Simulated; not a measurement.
## Phonons of VAgAu in the AlB2 type

The plan: relax VAgAu in the AlB2 type, check its phonons, and, if the lattice is stable, compute its Eliashberg function and ρ(T).

Calculated with an electronic-structure code; DFT PBE, scalar-relativistic, plane waves, PAW; PAW set soft_1.

The structure was built from a prototype and need not be the compound's stable phase.

## 1. Starting point

It takes space group P-6m2 (No. 187, hexagonal). Conventional cell: a = 3.747 Å, b = 3.747 Å, c = 3.935 Å, α = 90.00°, β = 90.00°, γ = 120.00°. Nearest to V lie 6 Au at 2.92 Å and 6 Ag at 2.92 Å. Ag has 3 Au at 2.16 Å and 6 V at 2.92 Å nearest. Nearest to Au lie 3 Ag at 2.16 Å and 6 V at 2.92 Å. Farther neighbours are not listed.

## 2. Rough relaxation

The start is far from rest, so a relaxation with loose thresholds does the first part.

Input file input.yaml:

```yaml
crystal:
  lattice:
    - [3.74747, 0.0, 0.0]
    - [-1.87373, 3.2454, 0.0]
    - [0.0, 0.0, 3.93484]
  atoms:
    - { symbol: V, position: [0.0, 0.0, 0.0] }
    - { symbol: Ag, position: [0.33333333, 0.66666667, 0.5] }
    - { symbol: Au, position: [0.66666667, 0.33333333, 0.5] }
kpoints:
  mp_grid: { grid: [6, 6, 6] }
hamiltonian:
  xc: pbe
  pseudopotentials: { kind: paw, paw: { folder: soft_1 } }
scf:
  occupations: { method: gaussian, width: 0.1 }
output:
  forces: true
  stress: true
  eigenvalues: true
relax:
  adjacent_minimum: "off"
  f_tol: 0.05
  max_steps: 80
  cell: { stress_tol: 0.5 }
```

Started as:

```sh
$ dft run input.yaml --threads 4 --pin off --max-ram 12288MiB --backend cpu --events-out ev --progress --plain --runs-dir out
```

Numbers of over 12 decimals in the logs are rounded to 6 here.

The log of the run:

```text
The last accepted step is kept in <dir> (removed where the run ends without a failure and the disk answers)
Engine: dft, x86_64-unknown-linux-gnu
Pseudopotentials: kind: paw
Pseudopotential: V, paw, valence charge 13, recommended cutoff 420 eV (normal), soft_1/V.paw
Pseudopotential: Ag, paw, valence charge 19, recommended cutoff 420 eV (normal), soft_1/Ag.paw
Pseudopotential: Au, paw, valence charge 19, recommended cutoff 420 eV (normal), soft_1/Au.paw
Functional definition: PBE
  parameter kappa = 0.804
  parameter beta = 0.066725
  exchange = pbe_x(kappa = kappa, mu = beta*pi^2/3)
  correlation = pbe_c(beta = beta)
Crystal: 3 atoms, lattice volume = 47.856 Å³
Basis set: ecut = 420 eV, 925 PW (Γ), exchange–correlation on 54×54×54 points (8 copies of the dense FFT grid, shifted against one another)
Bands: 31, of which v1, the nominal top of the filled ones, is band 26 counted from 1 (25 counted from 0)
Symmetry: 12 space group operations
Space group: P-6m2 (ITA 187), of the structure as read, at distance tolerance 3.6e-5 Å
k-points: 28 of 216 (time reversal used)
Non-local potential: V, projectors of the file, l = 0: 3, l = 1: 2, l = 2: 3, l = 3: 1
Non-local potential: Ag, projectors of the file, l = 0: 3, l = 1: 2, l = 2: 2, l = 3: 1
Non-local potential: Au, projectors of the file, l = 0: 3, l = 1: 2, l = 2: 2, l = 3: 1
PAW form: soft (Blöchl's): semilocal exchange-correlation on the pseudo side does not see the compensation charge
PAW one-centre angular grid: V, 590 points (default); XC on 64 Gauss nodes
PAW one-centre angular grid: Ag, 590 points (default); XC on 64 Gauss nodes
PAW one-centre angular grid: Au, 590 points (default); XC on 64 Gauss nodes
Initial density: superposition of atomic densities (chi_scale 0.1, normalization cell, long waves kept (reshape's long-wave potential 0.00 eV rms))
Initial wavefunctions: pseudopotential atomic-orbital guess
Functional: x = pbe(κ = 0.804, μ = 0.219515), c = pbe(β = 0.066725)
SCF iter   1: F=—  HF=-23662.842415 eV  |F-HF|=—  |Δ(HF+E_count)|=         —  Δρ=5.94e-1  dr2=3.03e2  ethr=3.10e-3  ⟨swp⟩=4.0  Hψ=2793  notcnv=0
preconditioner: auto → Kerker (q_TF=auto, 2.757 Å⁻¹)  [metal: Δε(μ)=0.010 eV  Ē_g=6.212 eV  σ=0.100 eV  W_gap=0.06  n_scr=20 (ndim 8)  ℏωp=27.9 eV  f_vac=0.000  D(μ)=6.14/eV (n_scr^D=84)]
SCF iter   2: F=—  HF=-23649.220599 eV  |F-HF|=—  |Δ(HF+E_count)|=    1.36e1  Δρ=1.65e-1  dr2=2.73e1  ethr=3.10e-3  ⟨swp⟩=3.0  Hψ=1885  notcnv=0  defer=14
SCF iter   3: F=—  HF=-23646.831813 eV  |F-HF|=—  |Δ(HF+E_count)|=    2.39e0  Δρ=5.95e-2  dr2=3.57e0  ethr=3.10e-3  ⟨swp⟩=2.9  Hψ=1678  notcnv=0  defer=4
SCF iter   4: F=—  HF=-23646.517678 eV  |F-HF|=—  |Δ(HF+E_count)|=   3.14e-1  Δρ=2.14e-2  dr2=3.74e-1  ethr=3.10e-3  ⟨swp⟩=2.1  Hψ=1142  notcnv=0  defer=4
SCF iter   5: F=—  HF=-23646.459092 eV  |F-HF|=—  |Δ(HF+E_count)|=   5.86e-2  Δρ=9.69e-3  dr2=4.13e-2  ethr=7.33e-4  ⟨swp⟩=2.1  Hψ=1084  notcnv=0  defer=5
SCF iter   6: F=—  HF=-23646.448056 eV  |F-HF|=—  |Δ(HF+E_count)|=   1.10e-2  Δρ=2.66e-3  dr2=4.91e-3  ethr=8.11e-5  ⟨swp⟩=1.9  Hψ=1276  notcnv=0  defer=5
SCF iter   7: F=—  HF=-23646.447461 eV  |F-HF|=—  |Δ(HF+E_count)|=   5.95e-4  Δρ=8.86e-4  dr2=7.42e-4  ethr=9.63e-6  ⟨swp⟩=1.9  Hψ=1087  notcnv=0  defer=5
SCF iter   8: F=—  HF=-23646.447311 eV  |F-HF|=—  |Δ(HF+E_count)|=   1.49e-4  Δρ=2.32e-4  dr2=3.45e-5  ethr=1.45e-6  ⟨swp⟩=2.0  Hψ=1095  notcnv=0  defer=5
SCF iter   9: F=—  HF=-23646.447318 eV  |F-HF|=—  |Δ(HF+E_count)|=   6.74e-6  Δρ=1.11e-4  dr2=9.34e-6  ethr=6.77e-8  ⟨swp⟩=2.2  Hψ=1168  notcnv=0  defer=6
SCF iter  10: F=—  HF=-23646.447317 eV  |F-HF|=—  |Δ(HF+E_count)|=   5.69e-7  Δρ=4.61e-5  dr2=1.46e-6  ethr=1.83e-8  ⟨swp⟩=2.0  Hψ=1303  notcnv=0  defer=5
SCF iter  11: F=-23646.447317 eV  HF=-23646.447317 eV  |F-HF|=2.76e-8  |Δ(HF+E_count)|=   2.15e-7  Δρ=1.16e-5  dr2=5.44e-8  ethr=1.96e-10  ⟨swp⟩=4.6  Hψ=3732  notcnv=0
SCF 1 converged in 11 iterations: F = -23646.447317 eV  dr2 = 5.44e-8
  greatest PAW one-centre occupation: 1.001 electrons in one spin orbital (limit 2), on the Ag atom at site 1 (counted from 0), in its partial waves of l = 0
relax step   1: F+E_penalty+E_count = -23646.44731715 eV  Δ(F+E_penalty+E_count) = +0.000e0 eV  max|allowed force component| = 4.256e-16 eV/Å  Δτ_max = 0.0000 Å  P = +72.593 GPa  Ω = 47.856 Å³  (11 SCF iters, dr2 threshold 1.00e-7 eV, accepted)
Crystal: 3 atoms, lattice volume = 52.389 Å³
Basis set: ecut = 420 eV, 1057 PW (Γ), exchange–correlation on 54×54×54 points (8 copies of the dense FFT grid, shifted against one another)
Initial density: handed on by an earlier stage of this run
Initial wavefunctions: those handed on with the density
iter 1 solved again at ethr=1.91e-3 eV; its pass at ethr=3.10e-3 eV (dr2=9.74e-1 eV) is discarded
SCF iter   1: F=—  HF=-23649.084303 eV  |F-HF|=—  |Δ(HF+E_count)|=         —  Δρ=3.09e-2  dr2=9.74e-1  ethr=1.91e-3  ⟨swp⟩=1.0  Hψ=4217  notcnv=0
preconditioner: auto → Kerker (q_TF=auto, 2.716 Å⁻¹)  [metal: Δε(μ)=0.008 eV  Ē_g=6.798 eV  σ=0.100 eV  W_gap=0.04  n_scr=20 (ndim 8)  ℏωp=26.7 eV  f_vac=0.000  D(μ)=7.52/eV (n_scr^D=108)]
SCF iter   2: F=—  HF=-23649.001730 eV  |F-HF|=—  |Δ(HF+E_count)|=   8.26e-2  Δρ=1.49e-2  dr2=2.68e-1  ethr=1.91e-3  ⟨swp⟩=2.0  Hψ=994  notcnv=0
SCF iter   3: F=—  HF=-23648.970337 eV  |F-HF|=—  |Δ(HF+E_count)|=   3.14e-2  Δρ=6.00e-3  dr2=1.61e-2  ethr=5.25e-4  ⟨swp⟩=1.2  Hψ=1068  notcnv=0
SCF iter   4: F=—  HF=-23648.967132 eV  |F-HF|=—  |Δ(HF+E_count)|=   3.20e-3  Δρ=2.41e-3  dr2=2.02e-3  ethr=3.15e-5  ⟨swp⟩=1.1  Hψ=902  notcnv=0
SCF iter   5: F=—  HF=-23648.966677 eV  |F-HF|=—  |Δ(HF+E_count)|=   4.55e-4  Δρ=5.63e-4  dr2=3.56e-4  ethr=3.96e-6  ⟨swp⟩=2.7  Hψ=1522  notcnv=0
SCF iter   6: F=—  HF=-23648.966603 eV  |F-HF|=—  |Δ(HF+E_count)|=   7.43e-5  Δρ=1.78e-4  dr2=2.47e-5  ethr=6.98e-7  ⟨swp⟩=2.2  Hψ=1176  notcnv=0
SCF iter   7: F=—  HF=-23648.966619 eV  |F-HF|=—  |Δ(HF+E_count)|=   1.58e-5  Δρ=5.84e-5  dr2=2.67e-6  ethr=4.84e-8  ⟨swp⟩=2.1  Hψ=1205  notcnv=0
SCF iter   8: F=-23648.966618 eV  HF=-23648.966619 eV  |F-HF|=1.31e-7  |Δ(HF+E_count)|=   2.94e-7  Δρ=2.12e-5  dr2=2.82e-7  ethr=5.88e-10  ⟨swp⟩=3.7  Hψ=3382  notcnv=0
SCF 2 converged in 8 iterations: F = -23648.966618 eV  dr2 = 2.82e-7
  greatest PAW one-centre occupation: 1.002 electrons in one spin orbital (limit 2), on the Ag atom at site 1 (counted from 0), in its partial waves of l = 0
[...]
relax step   4: F+E_penalty+E_count = -23651.44268640 eV  Δ(F+E_penalty+E_count) = -8.544e-1 eV  max|allowed force component| = 1.511e-16 eV/Å  Δτ_max = 0.0000 Å  P = +6.082 GPa  Ω = 54.909 Å³  energy of the carried Pulay correction = -6.270e-3 eV  (7 SCF iters, dr2 threshold 3.00e-7 eV, accepted)
relax step   5: F+E_penalty+E_count = -23652.04075369 eV  Δ(F+E_penalty+E_count) = -5.981e-1 eV  max|allowed force component| = 7.093e-17 eV/Å  Δτ_max = 0.0000 Å  P = +1.292 GPa  Ω = 54.021 Å³  energy of the carried Pulay correction = -5.859e-3 eV  (7 SCF iters, dr2 threshold 3.00e-7 eV, accepted)
relax step   6: F+E_penalty+E_count = -23652.53105078 eV  Δ(F+E_penalty+E_count) = -4.903e-1 eV  max|allowed force component| = 2.467e-17 eV/Å  Δτ_max = 0.0000 Å  P = -0.635 GPa  Ω = 52.353 Å³  energy of the carried Pulay correction = -4.817e-3 eV  (7 SCF iters, dr2 threshold 3.00e-7 eV, accepted)
relax step   7: F+E_penalty+E_count = -23652.93790217 eV  Δ(F+E_penalty+E_count) = -4.069e-1 eV  max|allowed force component| = 9.560e-17 eV/Å  Δτ_max = 0.0000 Å  P = -0.480 GPa  Ω = 50.287 Å³  energy of the carried Pulay correction = -3.396e-3 eV  (7 SCF iters, dr2 threshold 3.00e-7 eV, accepted)
relax step   8: F+E_penalty+E_count = -23653.25494095 eV  Δ(F+E_penalty+E_count) = -3.170e-1 eV  max|allowed force component| = 1.419e-16 eV/Å  Δτ_max = 0.0000 Å  P = +1.603 GPa  Ω = 48.070 Å³  energy of the carried Pulay correction = -1.776e-3 eV  (6 SCF iters, dr2 threshold 3.00e-7 eV, accepted)
relax step   9: F+E_penalty+E_count = -23653.27151759 eV  Δ(F+E_penalty+E_count) = -1.658e-2 eV  max|allowed force component| = 2.776e-17 eV/Å  Δτ_max = 0.0000 Å  P = +6.863 GPa  Ω = 46.186 Å³  energy of the carried Pulay correction = -3.769e-4 eV  (7 SCF iters, dr2 threshold 3.00e-7 eV, accepted)
relax step  10: F+E_penalty+E_count = -23653.33936846 eV  Δ(F+E_penalty+E_count) = -6.785e-2 eV  max|allowed force component| = 7.093e-17 eV/Å  Δτ_max = 0.0000 Å  P = -0.249 GPa  Ω = 47.841 Å³  energy of the carried Pulay correction = -1.739e-3 eV  (6 SCF iters, dr2 threshold 3.00e-7 eV, accepted)
relax step  11: F+E_penalty+E_count = -23653.34002864 eV  Δ(F+E_penalty+E_count) = -6.602e-4 eV  max|allowed force component| = 2.159e-17 eV/Å  Δτ_max = 0.0000 Å  P = +0.025 GPa  Ω = 47.810 Å³  energy of the carried Pulay correction = -1.702e-3 eV  (6 SCF iters, dr2 threshold 3.00e-7 eV, accepted)
relax step  12: F+E_penalty+E_count = -23653.48408322 eV  Δ(F+E_penalty+E_count) = -1.441e-1 eV  max|allowed force component| = 6.785e-17 eV/Å  Δτ_max = 0.0000 Å  P = +4.564 GPa  Ω = 47.810 Å³  stress off target by 6.65e0 GPa  SCF on the basis re-selected at this cell (its energy is not comparable with the rows above)  (6 SCF iters)
relax step  13: F+E_penalty+E_count = -23653.51366013 eV  Δ(F+E_penalty+E_count) = -2.958e-2 eV  max|allowed force component| = 1.449e-16 eV/Å  Δτ_max = 0.0000 Å  P = +1.306 GPa  Ω = 48.800 Å³  energy of the carried Pulay correction = -6.566e-4 eV  (6 SCF iters, dr2 threshold 3.00e-7 eV, accepted)
relax step  14: F+E_penalty+E_count = -23653.51647981 eV  Δ(F+E_penalty+E_count) = -2.820e-3 eV  max|allowed force component| = 1.018e-16 eV/Å  Δτ_max = 0.0000 Å  P = -0.079 GPa  Ω = 49.276 Å³  energy of the carried Pulay correction = -9.678e-4 eV  (6 SCF iters, dr2 threshold 3.00e-7 eV, accepted)
iter 1 solved again at ethr=1.49e-8 eV; its pass at ethr=3.10e-3 eV (dr2=7.60e-6 eV) is discarded
SCF iter   1: F=—  HF=-23653.517039 eV  |F-HF|=—  |Δ(HF+E_count)|=         —  Δρ=5.22e-4  dr2=3.37e-6  ethr=1.49e-8  ⟨swp⟩=3.0  Hψ=5120  notcnv=0
preconditioner: auto → Kerker (q_TF=auto, 2.744 Å⁻¹)  [metal: Δε(μ)=0.098 eV  Ē_g=6.584 eV  σ=0.100 eV  W_gap=0.48  n_scr=14 (ndim 8)  ℏωp=27.5 eV  f_vac=0.000  D(μ)=1.37/eV (n_scr^D=6)]
SCF iter   2: F=—  HF=-23653.517355 eV  |F-HF|=—  |Δ(HF+E_count)|=   3.16e-4  Δρ=2.65e-4  dr2=8.86e-7  ethr=6.62e-9  ⟨swp⟩=1.0  Hψ=868  notcnv=0
SCF iter   3: F=—  HF=-23653.517461 eV  |F-HF|=—  |Δ(HF+E_count)|=   1.05e-4  Δρ=1.15e-5  dr2=1.61e-8  ethr=1.74e-9  ⟨swp⟩=2.4  Hψ=1355  notcnv=0
SCF iter   4: F=—  HF=-23653.517461 eV  |F-HF|=—  |Δ(HF+E_count)|=   1.58e-7  Δρ=2.01e-6  dr2=3.68e-9  ethr=3.15e-11  ⟨swp⟩=2.4  Hψ=1379  notcnv=0
iter 5 did not close the SCF: its close was put off for the readings that it lacked (scf_convergence_deferred on its scf_iter line)
SCF iter   5: F=-23653.517461 eV  HF=-23653.517461 eV  |F-HF|=1.42e-10  |Δ(HF+E_count)|=  6.00e-10  Δρ=4.66e-7  dr2=2.35e-10  ethr=7.22e-12  ⟨swp⟩=1.2  Hψ=875  notcnv=0
SCF iter   6: F=-23653.517461 eV  HF=-23653.517461 eV  |F-HF|=0.00e0  |Δ(HF+E_count)|=  1.09e-11  Δρ=1.30e-7  dr2=7.89e-12  ethr=1.00e-12  ⟨swp⟩=2.0  Hψ=2515  notcnv=0
SCF 15 converged in 6 iterations: F = -23653.517461 eV  dr2 = 7.89e-12
relax step  15: F+E_penalty+E_count = -23653.51746086 eV  Δ(F+E_penalty+E_count) = -9.810e-4 eV  max|allowed force component| = 8.327e-17 eV/Å  Δτ_max = 0.0000 Å  P = -0.083 GPa  Ω = 49.276 Å³  stress off target by 1.13e-1 GPa  SCF on the basis re-selected at this cell (its energy is not comparable with the rows above)  (6 SCF iters)
basis re-selected at this cell: Δ(F+E_penalty+E_count) = -9.810e-4 eV, ΔP = -0.004 GPa vs the last step (what re-selecting the basis moved, of the pressure what is left beyond the Pulay correction that the steps carried, after the strain that the cell walked since its last selection, with what the two solves' SCF thresholds leave and, on support functions, any second-order correction that the steps lacked; it is no m [...]
SCF converged after 6 iterations
Free energy (F): -23653.517461 eV
Harris-Foulkes:  -23653.517461 eV  (|F-HF|=0.00e0)
Internal energy: -23653.510632 eV  (E = F + TS)
E sigma→0 (E₀):  -23653.514046 eV
Entropy (-TS):   -0.006829 eV (-2.276 meV/atom)
Fermi energy:    17.886629 eV
--- Per-component energies (eV) ---
  E_band       = -635.363519
  E_kinetic    = 1337.208150
  E_local      = -5011.787232  (includes V_loc(G=0)·N_el)
  E_nonlocal   = 208.572807
  E_hartree    = 2271.455517
  E_xc         = -489.506916
  E_vxc        = -608.542031  (∫ρ·V_xc dr)
  E_paw        = -14809.441997  (= ΣΔE_a)
  E_vpaw       = -1103.729107  (= ΣTr[D̂ρ^β])
  E_aug_tail   = 0.002918  (compensation charges beyond the density's cutoff)
  E_ewald      = -7160.013878
  E_smearing   = -0.006829  (= −TS)
  E_closure    = 0.000000  (closes the sum)
  Σ components = -23653.517461   (vs F -23653.517461, Δ=0.00e0)
--- Forces (eV/Å), atoms counted from 1 ---
  atom   1  V      0.00000000     0.00000000     0.00000000
  atom   2  Ag    -0.00000000    -0.00000000    -0.00000000
  atom   3  Au     0.00000000     0.00000000     0.00000000
  max |Σ_I F_I| component: 2.78e-17 eV/Å
--- Stress (GPa, compression-positive) ---
       -0.067285       0.000000      -0.000000
        0.000000      -0.067285       0.000000
       -0.000000       0.000000      -0.113164
  P = ⅓ Tr σ = -0.0826 GPa (-0.826 kbar)
--- Band table (eV; the first three rows and the last of 28) ---
  k-point 0: bands = [... 22 lower, 14.9222, 16.5427, 16.6012, 16.6012, 19.4592, 19.4592, 22.1368, 22.8008, ... 1 higher]
  k-point 1: bands = [... 22 lower, 14.3701, 17.2269, 17.3674, 17.3674, 18.9385, 18.9385, 22.3457, 23.5705, ... 1 higher]
  k-point 2: bands = [... 22 lower, 14.7470, 18.2084, 18.2084, 18.3308, 18.3308, 18.6262, 22.7729, 23.8763, ... 1 higher]
  k-point 27: bands = [... 22 lower, 16.9869, 17.5013, 17.5546, 17.5920, 19.2655, 19.6541, 20.7109, 21.2948, ... 1 higher]
--- Relaxed structure (13 steps of the walk, 13 accepted, 2 SCFs on fresh bases) ---
  F+E_penalty+E_count = -23653.51746086 eV   max|allowed force component| = 8.327e-17 eV/Å   (the final SCF, on the basis selected at the relaxed cell)
  cell:  # Å, volume = 49.2762 Å³
    - [4.623885, -3.561873957819923e-6, 0.0]
    - [-2.311940, 4.004404, 0.0]
    - [0.0, 0.0, 2.661291]
  atoms:
    - { symbol: V, position: [0, 0, 0.0] }
    - { symbol: Ag, position: [0.333333, 0.666667, 0.5] }
    - { symbol: Au, position: [0.666667, 0.333333, 0.5] }
```

Run time: 25 s. Hardware: 4 threads of Intel Xeon Platinum 8375C at 2.90GHz (Ice Lake), shared host; peak memory 0.48 GiB; 89 s of CPU time.

This run has no spin polarisation, although V can carry a moment.

Step by step:

```
step  energy less that of the first step (eV)  largest force component (eV/Å)  pressure (GPa)  volume (Å³)
   1                                   0.0000                          0.0000           72.59        47.86
   2                                  -2.5193                          0.0000           35.63        52.39
   3                                  -4.1410                          0.0000           15.37        54.61
   4                                  -4.9954                          0.0000            6.08        54.91
   5                                  -5.5934                          0.0000            1.29        54.02
   6                                  -6.0837                          0.0000           -0.64        52.35
   7                                  -6.4906                          0.0000           -0.48        50.29
   8                                  -6.8076                          0.0000            1.60        48.07
   9                                  -6.8242                          0.0000            6.86        46.19
  10                                  -6.8921                          0.0000           -0.25        47.84
  11                                  -6.8927                          0.0000            0.02        47.81
 12*                                  -7.0368                          0.0000            4.56        47.81
  13                                  -7.0663                          0.0000            1.31        48.80
  14                                  -7.0692                          0.0000           -0.08        49.28
 15*                                  -7.0701                          0.0000           -0.08        49.28
```

Relaxation steps marked * repeat the geometry before them on a plane-wave basis chosen anew for their cell, so energy and pressure can jump there.

The run keeps the 12 symmetry operations that it works with, so distortions that break them were not tested.

```
     cell as run  before  after   change
           a (Å)   3.747  4.624  +23.4 %
           b (Å)   3.747  4.624  +23.4 %
           c (Å)   3.935  2.661  -32.4 %
volume (Å³/atom)   15.95  16.43   +3.0 %
```

Final coordinates:

```
V Ag Au
1.0
     4.62389    0.00000    0.00000
    -2.31194    4.00440    0.00000
     0.00000    0.00000    2.66129
V Ag Au
1 1 1
Direct
  0.00000 0.00000 0.00000
  0.33333 0.66667 0.50000
  0.66667 0.33333 0.50000
```

This step gave:

```yaml
pressure: -0.08258 GPa
volume_per_atom: 16.43 Å³/atom
metallic_on_mesh: yes
gap_on_the_k_mesh: 0 eV
```

The largest force is now zero by symmetry and the largest stress component 0.11 GPa.

## 3. Relaxing cell and atoms

The structure is brought to rest under this functional.

input.yaml, the sections that differ from step 2:

```yaml
crystal:
  lattice:
    - [4.6238853031, -3.5619e-06, 0.0]
    - [-2.3119395669, 4.0044039176, 0.0]
    - [0.0, 0.0, 2.6612907646]
  atoms:
    - { symbol: V, position: [0.0, 0.0, 0.0] }
    - { symbol: Ag, position: [0.3333333333, 0.6666666667, 0.5] }
    - { symbol: Au, position: [0.6666666667, 0.3333333333, 0.5] }
kpoints:
  mp_grid: { grid: [9, 9, 12] }
relax:
  adjacent_minimum: "off"
  f_tol: 0.005
  max_steps: 80
  cell: { stress_tol: 0.05 }
# hamiltonian, scf, output: as in step 2
```

The log of the run:

```text
[the first part of the log is left out]
  E_vxc        = -608.488437  (∫ρ·V_xc dr)
  E_paw        = -14809.454818  (= ΣΔE_a)
  E_vpaw       = -1103.744228  (= ΣTr[D̂ρ^β])
  E_aug_tail   = 0.002934  (compensation charges beyond the density's cutoff)
  E_ewald      = -7157.604674
  E_smearing   = -0.012035  (= −TS)
  E_closure    = 0.000000  (closes the sum)
  Σ components = -23653.497039   (vs F -23653.497039, Δ=0.00e0)
[...]
--- Stress (GPa, compression-positive) ---
        0.005204       0.000000      -0.000000
        0.000000       0.005204       0.000000
       -0.000000       0.000000      -0.008273
  P = ⅓ Tr σ = 0.0007 GPa (0.007 kbar)
--- Band table (eV; the first three rows and the last of 84) ---
[...]
--- Relaxed structure (3 steps of the walk, 3 accepted, 1 SCFs on fresh bases) ---
[...]
cell:  # Å, volume = 49.3345 Å³
    - [4.618490, -3.5577177762609407e-6, 0]
    - [-2.309242, 3.999732, 1.7460014965664091e-19]
    - [0, 1.1603768634255495e-19, 2.670667]
  atoms:
    - { symbol: V, position: [0, 0, 0] }
    - { symbol: Ag, position: [0.333333, 0.666667, 0.5] }
    - { symbol: Au, position: [0.666667, 0.333333, 0.5] }
```

It took 15 s on 4 threads; peak memory 0.57 GiB.

Step by step:

```
step  energy less that of the first step (eV)  largest force component (eV/Å)  pressure (GPa)  volume (Å³)
   1                                   0.0000                          0.0000            0.23        49.28
   2                                  -0.0005                          0.0000           -0.11        49.37
   3                                  -0.0007                          0.0000            0.00        49.33
   4                                  -0.0007                          0.0000            0.00        49.33
```

The log counts 1 steps on a newly chosen plane-wave basis, not all of them marked here; energy and pressure can jump at such steps.

```
conventional cell, symmetrised  before  after  change
                         a (Å)   4.624  4.618  -0.1 %
                         b (Å)   4.624  4.618  -0.1 %
                         c (Å)   2.661  2.671  +0.4 %
              volume (Å³/atom)   16.43  16.44  +0.1 %
```

Final coordinates:

```xyz
3
Lattice="4.6185 0.0000 0.0000 -2.3092 3.9997 0.0000 0.0000 0.0000 2.6707" Properties=species:S:1:pos:R:3 pbc="T T T"
V     0.0000    0.0000    0.0000
Ag    0.0000    2.6665    1.3353
Au    2.3092    1.3332    1.3353
```

Numbers from this step:

```yaml
pressure: 7.11e-4 GPa
volume_per_atom: 16.44 Å³/atom
```

The largest force is now zero by symmetry and the largest stress component 0.0083 GPa.

(Part 1 of 3 ends here.)

[Logs are printed without paths, hosts, clocks, repeated set-up lines and the standing remarks that a program may print on its own settings, such as how far it seeks lower states.]

[Hosts, paths, dates, database ids (printed as entryN), source tags and the programs' standing remarks are cut or masked in the printed files.]
